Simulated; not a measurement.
## Lattice dynamics of BaY (built on the sites of a database entry of CaIn)

Aim: the vibrations of BaY (built on the sites of a database entry of CaIn), their spectra, and whether the structure is stable.

Main program and level: unnamed code; DFT RPBE, scalar-relativistic, plane waves, PAW.

The structure was built from a prototype and need not be the compound's stable phase.

## (1) The starting structure

Symmetry: Pm-3m, No. 221, cubic system. Conventional cell: a = 4.636 Å, b = 4.636 Å, c = 4.636 Å, α = 90.00°, β = 90.00°, γ = 90.00°. Nearest to Ba lie 8 Y at 4.01 Å. Nearest to Y lie 8 Ba at 4.01 Å. Farther neighbours are not listed.

## (2) Bringing the structure to rest

The cell and atoms are relaxed, since residual forces and stress would shift the frequencies.

input.yaml

```yaml
crystal:
  lattice:
    - [4.63602, 0.0, 0.0]
    - [0.0, 4.63602, 0.0]
    - [0.0, 0.0, 4.63602]
  atoms:
    - { symbol: Ba, position: [0.0, 0.0, 0.0] }
    - { symbol: "Y", position: [0.5, 0.5, 0.5] }
kpoints:
  mp_grid: { grid: [8, 8, 8] }
hamiltonian:
  xc: rpbe
scf:
  occupations: { method: gaussian, width: 0.1 }
output:
  forces: true
  stress: true
  eigenvalues: true
relax:
  adjacent_minimum: "off"
  f_tol: 0.005
  max_steps: 80
  cell: { stress_tol: 0.05 }
```

Run with:

```sh
$ dft run input.yaml --threads 4 --pin off --max-ram 7168MiB --backend cpu --events-out ev --progress --plain --runs-dir out
```

Numbers of over 12 decimals in the logs are rounded to 6 here.

Log:

```text
Engine: dft, aarch64-unknown-linux-gnu
Pseudopotentials: kind: paw
Pseudopotential: Ba, paw, valence charge 10, recommended cutoff 420 eV (normal), Ba.paw
Pseudopotential: Y, paw, valence charge 11, recommended cutoff 420 eV (normal), Y.paw
Functional definition: RPBE
  parameter kappa = 0.804
  parameter beta = 0.066725
  exchange = rpbe_x(kappa = kappa, mu = beta*pi^2/3)
  correlation = pbe_c(beta = beta)
Crystal: 2 atoms, lattice volume = 99.641 Å³
Basis set: ecut = 420 eV, 1935 PW (Γ), exchange–correlation on 64×64×64 points (8 copies of the dense FFT grid, shifted against one another)
Bands: 15, of which v1, the nominal top of the filled ones, is band 11 counted from 1 (10 counted from 0)
Symmetry: 48 space group operations
Space group: Pm-3m (ITA 221), of the structure as read, at distance tolerance 4.6e-5 Å
k-points: 35 of 512
Non-local potential: Ba, projectors of the file, l = 0: 3, l = 1: 2, l = 2: 2, l = 3: 2
Non-local potential: Y, projectors of the file, l = 0: 3, l = 1: 2, l = 2: 2, l = 3: 1
PAW form: soft (Blöchl's): semilocal exchange-correlation on the pseudo side does not see the compensation charge
PAW frozen core: Ba, regenerated for the run's functional, and the local potential with it (the file was generated under x = pbe(κ = 0.804, μ = 0.219515), c = pbe(β = 0.066725))
PAW frozen core: Y, regenerated for the run's functional, and the local potential with it (the file was generated under x = pbe(κ = 0.804, μ = 0.219515), c = pbe(β = 0.066725))
PAW one-centre angular grid: Ba, 194 points (default); XC on 64 Gauss nodes
PAW one-centre angular grid: Y, 590 points (default); XC on 64 Gauss nodes
Initial density: superposition of atomic densities (neutral atoms: chi_scale 0, normalization atom), corrected by the library's trained network
Initial wavefunctions: pseudopotential atomic-orbital guess
Functional: x = rpbe, c = pbe(β = 0.066725)
SCF iter   1: F=—  HF=-9813.938861 eV  |F-HF|=—  |Δ(HF+E_count)|=         —  Δρ=3.65e-3  dr2=2.36e-2  ethr=1.77e-3  ⟨swp⟩=6.6  Hψ=3140  notcnv=0
preconditioner: auto → Kerker (q_TF=auto, 2.105 Å⁻¹)  [metal: Δε(μ)=0.074 eV  Ē_g=2.061 eV  σ=0.100 eV  W_gap=0.36  n_scr=18 (ndim 8)  ℏωp=8.3 eV  f_vac=0.000  D(μ)=4.53/eV (n_scr^D=32)]
SCF iter   2: F=—  HF=-9813.937057 eV  |F-HF|=—  |Δ(HF+E_count)|=   1.80e-3  Δρ=2.25e-3  dr2=7.19e-3  ethr=1.12e-4  ⟨swp⟩=1.5  Hψ=895  notcnv=0
SCF iter   3: F=—  HF=-9813.937860 eV  |F-HF|=—  |Δ(HF+E_count)|=   8.04e-4  Δρ=5.88e-4  dr2=4.52e-4  ethr=3.43e-5  ⟨swp⟩=2.8  Hψ=797  notcnv=0
SCF iter   4: F=—  HF=-9813.937989 eV  |F-HF|=—  |Δ(HF+E_count)|=   1.29e-4  Δρ=1.13e-4  dr2=1.91e-5  ethr=2.15e-6  ⟨swp⟩=2.3  Hψ=738  notcnv=0
SCF iter   5: F=—  HF=-9813.937982 eV  |F-HF|=—  |Δ(HF+E_count)|=   7.54e-6  Δρ=2.05e-5  dr2=5.06e-7  ethr=9.12e-8  ⟨swp⟩=2.0  Hψ=620  notcnv=0
SCF iter   6: F=-9813.937982 eV  HF=-9813.937982 eV  |F-HF|=1.13e-8  |Δ(HF+E_count)|=   2.74e-7  Δρ=4.41e-6  dr2=2.21e-8  ethr=4.76e-10  ⟨swp⟩=7.2  Hψ=2952  notcnv=0
SCF 1 converged in 6 iterations: F = -9813.937982 eV  dr2 = 2.21e-8
  greatest PAW one-centre occupation: 0.994 electrons in one spin orbital (limit 2), on the Y atom at site 1 (counted from 0), in its partial waves of l = 0
relax step   1: F+E_penalty+E_count = -9813.93798217 eV  Δ(F+E_penalty+E_count) = +0.000e0 eV  max|allowed force component| = 1.230e-28 eV/Å  Δτ_max = 0.0000 Å  P = -1.278 GPa  Ω = 99.641 Å³  (6 SCF iters, dr2 threshold 1.00e-7 eV, accepted)
Crystal: 2 atoms, lattice volume = 96.033 Å³
Basis set: ecut = 420 eV, 1863 PW (Γ), exchange–correlation on 64×64×64 points (8 copies of the dense FFT grid, shifted against one another)
Initial density: handed on by an earlier stage of this run
Initial wavefunctions: those handed on with the density
iter 1 solved again at ethr=4.45e-6 eV; its pass at ethr=3.10e-3 eV (dr2=9.34e-4 eV) is discarded
SCF iter   1: F=—  HF=-9813.961330 eV  |F-HF|=—  |Δ(HF+E_count)|=         —  Δρ=6.90e-4  dr2=8.42e-4  ethr=4.45e-6  ⟨swp⟩=2.2  Hψ=3782  notcnv=0
preconditioner: auto → Kerker (q_TF=auto, 2.118 Å⁻¹)  [metal: Δε(μ)=0.069 eV  Ē_g=2.089 eV  σ=0.100 eV  W_gap=0.36  n_scr=18 (ndim 8)  ℏωp=8.5 eV  f_vac=0.000  D(μ)=4.20/eV (n_scr^D=32)]
SCF iter   2: F=—  HF=-9813.961252 eV  |F-HF|=—  |Δ(HF+E_count)|=   7.79e-5  Δρ=4.02e-4  dr2=2.61e-4  ethr=4.01e-6  ⟨swp⟩=1.7  Hψ=559  notcnv=0
SCF iter   3: F=—  HF=-9813.961261 eV  |F-HF|=—  |Δ(HF+E_count)|=   8.84e-6  Δρ=8.52e-5  dr2=7.55e-6  ethr=1.24e-6  ⟨swp⟩=2.4  Hψ=718  notcnv=0
SCF iter   4: F=—  HF=-9813.961264 eV  |F-HF|=—  |Δ(HF+E_count)|=   3.16e-6  Δρ=1.70e-5  dr2=3.75e-7  ethr=3.59e-8  ⟨swp⟩=3.0  Hψ=932  notcnv=0
SCF iter   5: F=-9813.961264 eV  HF=-9813.961264 eV  |F-HF|=5.79e-9  |Δ(HF+E_count)|=   1.87e-7  Δρ=2.58e-6  dr2=6.35e-9  ethr=9.52e-10  ⟨swp⟩=6.2  Hψ=2707  notcnv=0
SCF 2 converged in 5 iterations: F = -9813.961264 eV  dr2 = 6.35e-9
relax step   2: F+E_penalty+E_count = -9813.96126409 eV  Δ(F+E_penalty+E_count) = -2.328e-2 eV  max|allowed force component| = 8.053e-31 eV/Å  Δτ_max = 0.0000 Å  P = -0.772 GPa  Ω = 96.033 Å³  energy of the carried Pulay correction = +4.456e-5 eV  (5 SCF iters, dr2 threshold 2.00e-7 eV, accepted)
Crystal: 2 atoms, lattice volume = 91.011 Å³
Basis set: ecut = 420 eV, 1791 PW (Γ), exchange–correlation on 64×64×64 points (8 copies of the dense FFT grid, shifted against one another)
iter 1 solved again at ethr=7.22e-6 eV; its pass at ethr=3.10e-3 eV (dr2=1.52e-3 eV) is discarded
SCF iter   1: F=—  HF=-9813.972549 eV  |F-HF|=—  |Δ(HF+E_count)|=         —  Δρ=1.02e-3  dr2=1.40e-3  ethr=7.22e-6  ⟨swp⟩=2.0  Hψ=3977  notcnv=0
preconditioner: auto → Kerker (q_TF=auto, 2.137 Å⁻¹)  [metal: Δε(μ)=0.066 eV  Ē_g=2.157 eV  σ=0.100 eV  W_gap=0.34  n_scr=18 (ndim 8)  ℏωp=8.7 eV  f_vac=0.000  D(μ)=3.77/eV (n_scr^D=26)]
SCF iter   2: F=—  HF=-9813.972436 eV  |F-HF|=—  |Δ(HF+E_count)|=   1.13e-4  Δρ=5.95e-4  dr2=4.56e-4  ethr=6.66e-6  ⟨swp⟩=1.6  Hψ=551  notcnv=0
SCF iter   3: F=—  HF=-9813.972450 eV  |F-HF|=—  |Δ(HF+E_count)|=   1.31e-5  Δρ=1.06e-4  dr2=1.07e-5  ethr=2.17e-6  ⟨swp⟩=2.9  Hψ=871  notcnv=0
SCF iter   4: F=—  HF=-9813.972467 eV  |F-HF|=—  |Δ(HF+E_count)|=   1.79e-5  Δρ=2.42e-5  dr2=7.51e-7  ethr=5.10e-8  ⟨swp⟩=3.0  Hψ=916  notcnv=0
SCF iter   5: F=-9813.972468 eV  HF=-9813.972468 eV  |F-HF|=9.74e-9  |Δ(HF+E_count)|=   3.88e-7  Δρ=3.97e-6  dr2=1.49e-8  ethr=9.52e-10  ⟨swp⟩=6.6  Hψ=2831  notcnv=0
SCF 3 converged in 5 iterations: F = -9813.972468 eV  dr2 = 1.49e-8
relax step   3: F+E_penalty+E_count = -9813.97246784 eV  Δ(F+E_penalty+E_count) = -1.120e-2 eV  max|allowed force component| = 2.123e-29 eV/Å  Δτ_max = 0.0000 Å  P = +0.096 GPa  Ω = 91.011 Å³  energy of the carried Pulay correction = +1.094e-4 eV  (5 SCF iters, dr2 threshold 2.00e-7 eV, accepted)
[...]
relax step   4: F+E_penalty+E_count = -9813.97260835 eV  Δ(F+E_penalty+E_count) = -1.405e-4 eV  max|allowed force component| = 9.861e-31 eV/Å  Δτ_max = 0.0000 Å  P = -0.006 GPa  Ω = 91.539 Å³  energy of the carried Pulay correction = +1.024e-4 eV  (4 SCF iters, dr2 threshold 2.29e-8 eV, accepted)
Initial wavefunctions: pseudopotential atomic-orbital guess (no wavefunctions were taken with the density)
iter 1 solved again at ethr=1.26e-7 eV; its pass at ethr=3.10e-3 eV (dr2=2.65e-5 eV) is discarded
SCF iter   1: F=—  HF=-9813.972503 eV  |F-HF|=—  |Δ(HF+E_count)|=         —  Δρ=2.25e-5  dr2=4.95e-8  ethr=1.26e-7  ⟨swp⟩=3.0  Hψ=4809  notcnv=0
SCF iter   2: F=—  HF=-9813.972511 eV  |F-HF|=—  |Δ(HF+E_count)|=   7.57e-6  Δρ=1.19e-5  dr2=1.54e-8  ethr=2.36e-10  ⟨swp⟩=2.1  Hψ=901  notcnv=0
SCF iter   3: F=—  HF=-9813.972511 eV  |F-HF|=—  |Δ(HF+E_count)|=   7.29e-8  Δρ=6.29e-7  dr2=4.54e-10  ethr=7.31e-11  ⟨swp⟩=2.0  Hψ=861  notcnv=0
SCF iter   4: F=—  HF=-9813.972511 eV  |F-HF|=—  |Δ(HF+E_count)|=  9.82e-11  Δρ=2.75e-7  dr2=8.72e-11  ethr=2.16e-12  ⟨swp⟩=2.1  Hψ=689  notcnv=0
SCF iter   5: F=-9813.972511 eV  HF=-9813.972511 eV  |F-HF|=0.00e0  |Δ(HF+E_count)|=  4.73e-11  Δρ=5.54e-8  dr2=1.73e-12  ethr=1.00e-12  ⟨swp⟩=6.1  Hψ=2474  notcnv=0
SCF 5 converged in 5 iterations: F = -9813.972511 eV  dr2 = 1.73e-12
relax step   5: F+E_penalty+E_count = -9813.97251074 eV  Δ(F+E_penalty+E_count) = +9.761e-5 eV  max|allowed force component| = 2.087e-30 eV/Å  Δτ_max = 0.0000 Å  P = -0.006 GPa  Ω = 91.539 Å³  stress off target by 5.78e-3 GPa  SCF on the basis re-selected at this cell (its energy is not comparable with the rows above)  (5 SCF iters)
basis re-selected at this cell: Δ(F+E_penalty+E_count) = +9.761e-5 eV, ΔP = -0.000 GPa vs the last step (what re-selecting the basis moved, of the pressure what is left beyond the Pulay correction that the steps carried, after the strain that the cell walked since its last selection, with what the two solves' SCF thresholds leave and, on support functions, any second-order correction that the steps lacked; it is no m [...]
SCF converged after 5 iterations
Free energy (F): -9813.972511 eV
Harris-Foulkes:  -9813.972511 eV  (|F-HF|=0.00e0)
Internal energy: -9813.953306 eV  (E = F + TS)
E sigma→0 (E₀):  -9813.962909 eV
Entropy (-TS):   -0.019204 eV (-9.602 meV/atom)
Fermi energy:    7.488512 eV
--- Per-component energies (eV) ---
  E_band       = -213.640050
  E_kinetic    = 469.502774
  E_local      = -1028.560187  (includes V_loc(G=0)·N_el)
  E_nonlocal   = 105.964287
  E_hartree    = 329.152849
  E_xc         = -339.709748
  E_vxc        = -331.323052  (∫ρ·V_xc dr)
  E_paw        = -8066.604727  (= ΣΔE_a)
  E_vpaw       = -87.529567  (= ΣTr[D̂ρ^β])
  E_aug_tail   = 0.000002  (compensation charges beyond the density's cutoff)
  E_ewald      = -1283.576696
  E_core_change = -0.121860  (= ΣΔE_core)
  E_smearing   = -0.019204  (= −TS)
  E_closure    = 0.000000  (closes the sum)
  Σ components = -9813.972511   (vs F -9813.972511, Δ=0.00e0)
--- Forces (eV/Å), atoms counted from 1 ---
  atom   1  Ba     0.00000000    -0.00000000    -0.00000000
  atom   2  Y      0.00000000     0.00000000    -0.00000000
  max |Σ_I F_I| component: 4.24e-30 eV/Å
--- Stress (GPa, compression-positive) ---
       -0.005780       0.000000       0.000000
        0.000000      -0.005780       0.000000
       -0.000000       0.000000      -0.005780
  P = ⅓ Tr σ = -0.0058 GPa (-0.058 kbar)
--- Band table (eV; the first three rows and the last of 35) ---
  k-point 0: bands = [... 7 lower, -5.6933, 3.9303, 6.5486, 6.5486, 9.0105, 9.0105, 9.0105, 10.8322]
  k-point 1: bands = [... 7 lower, -5.6911, 4.1089, 6.6396, 6.6580, 8.9665, 8.9665, 9.0656, 10.5048]
  k-point 2: bands = [... 7 lower, -5.6858, 4.6090, 6.8543, 6.9054, 8.8864, 8.8864, 9.2145, 9.7845]
  k-point 34: bands = [... 7 lower, -5.8992, 7.3648, 7.3648, 7.3648, 8.0727, 8.0727, 8.0727, 9.9539]
--- Relaxed structure (4 steps of the walk, 4 accepted, 1 SCFs on fresh bases) ---
  F+E_penalty+E_count = -9813.97251074 eV   max|allowed force component| = 2.087e-30 eV/Å   (the final SCF, on the basis selected at the relaxed cell)
  cell:  # Å, volume = 91.5391 Å³
    - [4.506807, 0, 0]
    - [0, 4.506807, 0]
    - [0, 0, 4.506807]
  atoms:
    - { symbol: Ba, position: [0, 0, 0] }
    - { symbol: Y, position: [0.5, 0.5, 0.5] }
```

The job ended after 4.5 s (4 threads of Arm Neoverse V1, shared host; peak memory 0.43 GiB).

Step by step:

| step | energy less that of the first step (eV) | largest force component (eV/Å) | pressure (GPa) | volume (Å³) |
| --- | --- | --- | --- | --- |
| 1 | 0.0000 | 0.0000 | -1.28 | 99.64 |
| 2 | -0.0233 | 0.0000 | -0.77 | 96.03 |
| 3 | -0.0345 | 0.0000 | 0.10 | 91.01 |
| 4 | -0.0346 | 0.0000 | -0.01 | 91.54 |
| 5* | -0.0345 | 0.0000 | -0.01 | 91.54 |

Relaxation steps marked * repeat the geometry before them on a plane-wave basis chosen anew for their cell, so energy and pressure can jump there.

Forces are held to the 48 operations that the run works with; a distortion that breaks them can't arise in this run.

| conventional cell, symmetrised | before | after | change |
| --- | --- | --- | --- |
| a (Å) | 4.636 | 4.507 | -2.8 % |
| b (Å) | 4.636 | 4.507 | -2.8 % |
| c (Å) | 4.636 | 4.507 | -2.8 % |
| volume (Å³/atom) | 49.82 | 45.77 | -8.1 % |

The relaxed structure:

```xyz
2
Lattice="4.5068 0.0000 0.0000 0.0000 4.5068 0.0000 0.0000 0.0000 4.5068" Properties=species:S:1:pos:R:3 pbc="T T T"
Ba    0.0000    0.0000    0.0000
Y     2.2534    2.2534    2.2534
```

Numbers from this step:

* pressure: -0.005780 GPa
* volume per atom: 45.77 Å³
* gap on the k-mesh: 0 eV

In this step the volume went from 49.82 to 45.77 Å³/atom.

## (3) Relaxation

The relaxation is repeated from its end on the same settings, as a check that it has come to rest.

input.yaml, the sections that differ from step 2:

```yaml
crystal:
  lattice:
    - [4.5068065823, 0.0, 0.0]
    - [0.0, 4.5068065823, 0.0]
    - [0.0, 0.0, 4.5068065823]
  atoms:
    - { symbol: Ba, position: [0.0, 0.0, 0.0] }
    - { symbol: "Y", position: [0.5, 0.5, 0.5] }
output:
  forces: true
  stress: true
  eigenvalues: true
  write_density: true
  write_potential: true
  elf: true
  volumetric_format: npy
# kpoints, hamiltonian, scf, relax: as in step 2
```

Log:

```text
[...]
Crystal: 2 atoms, lattice volume = 91.539 Å³
Basis set: ecut = 420 eV, 1791 PW (Γ), exchange–correlation on 64×64×64 points (8 copies of the dense FFT grid, shifted against one another)
Bands: 15, of which v1, the nominal top of the filled ones, is band 11 counted from 1 (10 counted from 0)
Symmetry: 48 space group operations
[...]
k-points: 35 of 512
[...]
k-point 34: bands = [... 7 lower, -5.8992, 7.3648, 7.3648, 7.3648, 8.0727, 8.0727, 8.0727, 9.9539]
--- Relaxed structure (1 steps of the walk, 1 accepted, 1 SCFs on fresh bases) ---
[...]
cell:  # Å, volume = 91.5391 Å³
    - [4.5068065823, 0.0, 0.0]
    - [0.0, 4.5068065823, 0.0]
    - [0.0, 0.0, 4.5068065823]
  atoms:
    - { symbol: Ba, position: [0.0, 0.0, 0.0] }
    - { symbol: Y, position: [0.5, 0.5, 0.5] }
[key lines of the parts left out:]
SCF converged after 5 iterations
Free energy (F): -9813.972511 eV
Fermi energy:    7.488512 eV
P = ⅓ Tr σ = -0.0058 GPa (-0.058 kbar)
```

Run time: 2.6 s. Hardware: 4 threads; peak memory 0.4 GiB; 7.9 s of CPU time.

Little changed from the start: no atom moved by 0.005 Å and no cell edge by 0.1 %.

In this step the volume went from 45.77 to 45.77 Å³/atom.

## (4) Tight relaxation

Phonons need a cell at rest on their own settings, so the relaxation is repeated with tight tolerances on forces and stress on the k mesh and occupations of the first response run.

input.yaml, the sections that differ from step 3:

```yaml
scf:
  occupations: { method: methfessel_paxton, width: 0.15 }
output:
  forces: true
  stress: true
  eigenvalues: true
relax:
  adjacent_minimum: "off"
  f_tol: 0.001
  max_steps: 60
  cell: { stress_tol: 0.01 }
# crystal, kpoints, hamiltonian: as in step 3
```

Log:

```text
[...]
Crystal: 2 atoms, lattice volume = 91.539 Å³
Basis set: ecut = 420 eV, 1791 PW (Γ), exchange–correlation on 64×64×64 points (8 copies of the dense FFT grid, shifted against one another)
Bands: 15, of which v1, the nominal top of the filled ones, is band 11 counted from 1 (10 counted from 0)
Symmetry: 48 space group operations
[...]
k-points: 35 of 512
[...]
k-point 34: bands = [... 7 lower, -5.8872, 7.3760, 7.3760, 7.3760, 8.0860, 8.0860, 8.0860, 9.9710]
--- Relaxed structure (3 steps of the walk, 3 accepted, 1 SCFs on fresh bases) ---
[...]
cell:  # Å, volume = 91.4275 Å³
    - [4.504974, 0, 0.0]
    - [0, 4.504974, 0]
    - [0.0, 0, 4.504974]
  atoms:
    - { symbol: Ba, position: [0, 0, 0] }
    - { symbol: Y, position: [0.500000, 0.500000, 0.500000] }
[key lines of the parts left out:]
SCF converged after 6 iterations
Free energy (F): -9813.962498 eV
Fermi energy:    7.498116 eV
P = ⅓ Tr σ = -0.0001 GPa (-0.001 kbar)
```

It took 3.5 s on 4 threads; peak memory 0.42 GiB; 12 s of CPU time.

Little changed from the start: no atom moved by 0.005 Å and no cell edge by 0.1 %.

This step gave:

* pressure: -1.16e-4 GPa
* volume per atom: 45.71 Å³

The forces vanish by symmetry and the pressure is 0.000 GPa, within the tolerances set. The cell now holds 45.71 Å³/atom.

## (5) Linear response at the zone centre

The zone centre comes first: it holds the modes that light can see, as far as symmetry allows. No field response is asked, since the mesh shows no gap.

input.yaml, the sections that differ from step 4:

```yaml
crystal:
  lattice:
    - [4.5049742788, 0.0, 0.0]
    - [0.0, 4.5049742788, 0.0]
    - [0.0, 0.0, 4.5049742788]
  atoms:
    - { symbol: Ba, position: [0.0, 0.0, 0.0] }
    - { symbol: "Y", position: [0.5, 0.5, 0.5] }
output:
  eigenvalues: true
phonons:
  method: dfpt
# kpoints, hamiltonian, scf: as in step 4
# relax: removed
```

Log:

```text
[...]
Crystal: 2 atoms, lattice volume = 91.428 Å³
Basis set: ecut = 420 eV, 1791 PW (Γ), exchange–correlation on 64×64×64 points (8 copies of the dense FFT grid, shifted against one another)
Bands: 15, of which v1, the nominal top of the filled ones, is band 11 counted from 1 (10 counted from 0)
Symmetry: 48 space group operations
k-points: 75 of 512 (irreducible under 8 space group operations, time reversal used)
[...]
SCF iter   1: F=—  HF=-9813.962496 eV  |F-HF|=—  |Δ(HF+E_count)|=         —  Δρ=3.40e-3  dr2=1.68e-2  ethr=1.77e-3  ⟨swp⟩=6.2  Hψ=6510  notcnv=0
[...]
SCF iter   8: F=-9813.962498 eV  HF=-9813.962498 eV  |F-HF|=7.28e-12  |Δ(HF+E_count)|=  5.97e-10  S|Δr|=    0.00e0  Δρ=8.55e-8  dr2=5.94e-12  ethr=1.00e-12  ⟨swp⟩=5.5  Hψ=5972  notcnv=0
SCF 1 converged in 8 iterations: F = -9813.962498 eV  dr2 = 5.94e-12
[...]
DFPT response loops at Γ: preconditioner auto → Kerker (q_TF=auto, 2.135 Å⁻¹) (partly filled bands, converged f_vac=0.000); β = 1.00, the filter's whole step (`scf.mixing.beta` (0.50) is not read by the response loops under this deck's `scf.mixing.preconditioner`; to damp them name `kerker` or `kerker_dos`, under which they read `scf.mixing.beta`, and type it under 1.00, their step now; both keys bind the ground state too); Broyden in place of MSR1
SCF converged after 8 iterations
[...]
Free energy (F): -9813.962498 eV
[...]
Internal energy: -9813.961264 eV  (E = F + TS)
E sigma→0 (E₀):  -9813.962190 eV
Entropy (-TS):   -0.001234 eV (-0.617 meV/atom)
Fermi energy:    7.498117 eV
[...]
--- Band table (eV; the first three rows and the last of 75) ---
  k-point 0: bands = [... 7 lower, -5.6805, 3.9407, 6.5574, 6.5574, 9.0236, 9.0236, 9.0236, 10.8461]
  k-point 1: bands = [... 7 lower, -5.6783, 4.1196, 6.6486, 6.6672, 8.9795, 8.9795, 9.0788, 10.5180]
  k-point 2: bands = [... 7 lower, -5.6730, 4.6204, 6.8647, 6.9147, 8.8994, 8.8994, 9.2279, 9.7965]
  k-point 74: bands = [... 7 lower, -5.8872, 7.3760, 7.3760, 7.3760, 8.0860, 8.0860, 8.0860, 9.9710]
--- Phonons (Γ-DFPT): 2 representative perturbations + reference, on 75 of 512 k-points (Σ response iterations 6) ---
  k mesh reduced under 8 symmetry operations, with k and −k counted as one. Each operation leaves every solved perturbation unchanged. A smaller set is not used because it would not reduce the number of displacements times k-points to solve
  ASR residual: 5.215e-5 → 0.000e0 eV/Å²; symmetrization residual: 2.099e-5 eV/Å²
  ASR residual per site (eV/Å²): 1.21e-5 5.21e-5
  Γ frequencies (cm⁻¹): 0.00 0.00 0.00 101.79 101.79 101.79
  non-analytic LO–TO correction: not included (Born effective charges unavailable; polar crystals: no LO–TO splitting at Γ)
```

Elapsed: 7.8 s, on 4 threads; peak memory 0.66 GiB.

Numbers from this step:

```
sum-rule residual before enforcement                    : 5.21e-5 eV/Å²
point group                                             : m-3m
highest optical mode at the zone centre (no LO-TO term) : 101.8 cm⁻¹
lowest optical zone-centre mode                         : 101.8 cm⁻¹
```

Patterns of degenerate modes are one choice out of their space. Modes at Γ, with each element's share of the kinetic energy:

| mode | frequency (cm⁻¹) | symmetry | Ba % | Y % |
| --- | --- | --- | --- | --- |
| 1 | 0.0 | acoustic | 61 | 39 |
| 2 | 0.0 | acoustic | 61 | 39 |
| 3 | 0.0 | acoustic | 61 | 39 |
| 4 | 101.8 | T1u | 39 | 61 |
| 5 | 101.8 | T1u | 39 | 61 |
| 6 | 101.8 | T1u | 39 | 61 |

Displacements in mode 6 (101.8 cm⁻¹), the largest set to 1:
```
Ba1  0.00  0.00 -0.65
Y2   0.00  0.00  1.00
```

Before it was imposed, the acoustic sum rule was missed by 5.2e-5 eV/Å². Small misses are needed for a sound result but don't prove that mesh and cutoff are converged. The lowest optical mode is real, 102 cm⁻¹.

(Continued in part 2 of 2.)

[Logs are printed without paths, hosts, clocks, repeated set-up lines and the standing remarks that a program may print on its own settings, such as how far it seeks lower states.]

[Hosts, paths, dates, database ids (printed as entryN), source tags and the programs' standing remarks are cut or masked in the printed files.]
